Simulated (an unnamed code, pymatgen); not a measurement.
## Powder patterns of Zn3Mo with pymatgen

Wanted: positions, intensities and indices of the lines of Zn3Mo. A made-up structure: cell and coordinates come from a r2SCAN relaxation of a made-up starting structure.

Library: pymatgen 2026.9.24; kinematic powder neutron diffraction, constant wavelength, bound coherent scattering lengths of natural elements, Lorentz factor 1/(sin² θ cos θ), nuclear scattering alone.

## Run 1: neutrons of λ = 1.5402 Å

sample.cif:

```cif
data_sample
_cell_length_a 5.36752
_cell_length_b 5.36752
_cell_length_c 4.53403
_cell_angle_alpha 90.0000
_cell_angle_beta 90.0000
_cell_angle_gamma 120.0000
_space_group_name_H-M_alt 'P6_3/mmc'
_space_group_IT_number 194
loop_
_space_group_symop_operation_xyz
  'x,y,z'
  '-x,-y,-z'
  'x-y,x,z+1/2'
  '-x+y,-x,-z+1/2'
  '-y,x-y,z'
  'y,-x+y,-z'
  '-x,-y,z+1/2'
  'x,y,-z+1/2'
  '-x+y,-x,z'
  'x-y,x,-z'
  'y,-x+y,z+1/2'
  '-y,x-y,-z+1/2'
  '-y,-x,-z+1/2'
  'y,x,z+1/2'
  '-x,-x+y,-z'
  'x,x-y,z'
  '-x+y,y,-z+1/2'
  'x-y,-y,z+1/2'
  'y,x,-z'
  '-y,-x,z'
  'x,x-y,-z+1/2'
  '-x,-x+y,z+1/2'
  'x-y,-y,-z'
  '-x+y,y,z'
loop_
_atom_site_label
_atom_site_type_symbol
_atom_site_fract_x
_atom_site_fract_y
_atom_site_fract_z
_atom_site_occupancy
  Mo1 Mo 0.666667 0.333333 0.250000 1
  Zn1 Zn 0.33462 0.16731 0.750000 1
```

run.py:

```python
from pymatgen.analysis.diffraction.neutron import NDCalculator
from pymatgen.core import Structure

s = Structure.from_file("sample.cif")
print(s.composition.formula, "|", len(s), "sites | density %.3f g/cm^3" % s.density)
calc = NDCalculator(wavelength=1.5402, debye_waller_factors={"Mo": 1.23, "Zn": 1.39})
pat = calc.get_pattern(s, two_theta_range=(5, 80))
from math import pi
print("  2theta        Q        d        I  hkl")
for tt, d, i, hkls in zip(pat.x, pat.d_hkls, pat.y, pat.hkls):
    if i >= 0.1:
        print(f"{tt:8.3f} {2 * pi / d:8.4f} {d:8.4f} {i:8.2f}  " + " ".join("(" + " ".join(map(str, h["hkl"])) + ")x%d" % h["multiplicity"] for h in hkls))
```

```console
$ python run.py
```

```text
Zn6 Mo2 | 8 sites | density 8.577 g/cm^3
  2theta        Q        d        I  hkl
  19.072   1.3517   4.6484     0.23  (1 0 -1 0)x6
  27.450   1.9358   3.2457     0.46  (1 0 -1 1)x12
  33.351   2.3412   2.6838     0.24  (2 -1 -1 0)x6
  38.700   2.7034   2.3242    21.39  (2 0 -2 0)x6
  39.717   2.7716   2.2670    27.05  (0 0 0 2)x2
  43.720   3.0379   2.0683   100.00  (2 0 -2 1)x12
  52.805   3.6280   1.7318     0.20  (2 -1 -1 2)x12
  56.079   3.8353   1.6382     0.33  (3 -1 -2 1)x24
  56.658   3.8717   1.6229    19.62  (2 0 -2 2)x12
  70.045   4.6824   1.3419    25.62  (4 -2 -2 0)x6
  74.028   4.9117   1.2792     0.12  (3 0 -3 2)x12
  74.862   4.9590   1.2670    33.77  (2 0 -2 3)x12
  76.780   5.0668   1.2401     0.15  (4 -1 -3 1)x24
```

Time and hardware: 1.5 s on 4 threads of Arm Neoverse V1, on a shared host, peak memory 0.16 GiB.

13 lines are printed; the strongest is 201 at 43.72° (d = 2.068 Å).

**Reading.** The cell of run 1 is hexagonal, P6_3/mmc. In the true structure no condition holds for general hkl: the lattice is primitive. Further conditions: hhl: l=2n (conditions on zones mark glide planes, those on rows screw axes). Absences alone leave P31c, P-31c, P6_3mc, P-62c and P6_3/mmc; intensities must choose among them. pymatgen writes hexagonal indices with four numbers and prints one member of each family of equal d, which need not be the member that the centring allows; its multiplicities count absent members too.

[Logs are printed without paths, hosts, clocks, repeated set-up lines and the standing remarks that a program may print on its own settings, such as how far it seeks lower states.]

[A formula made up here can match a known compound.]
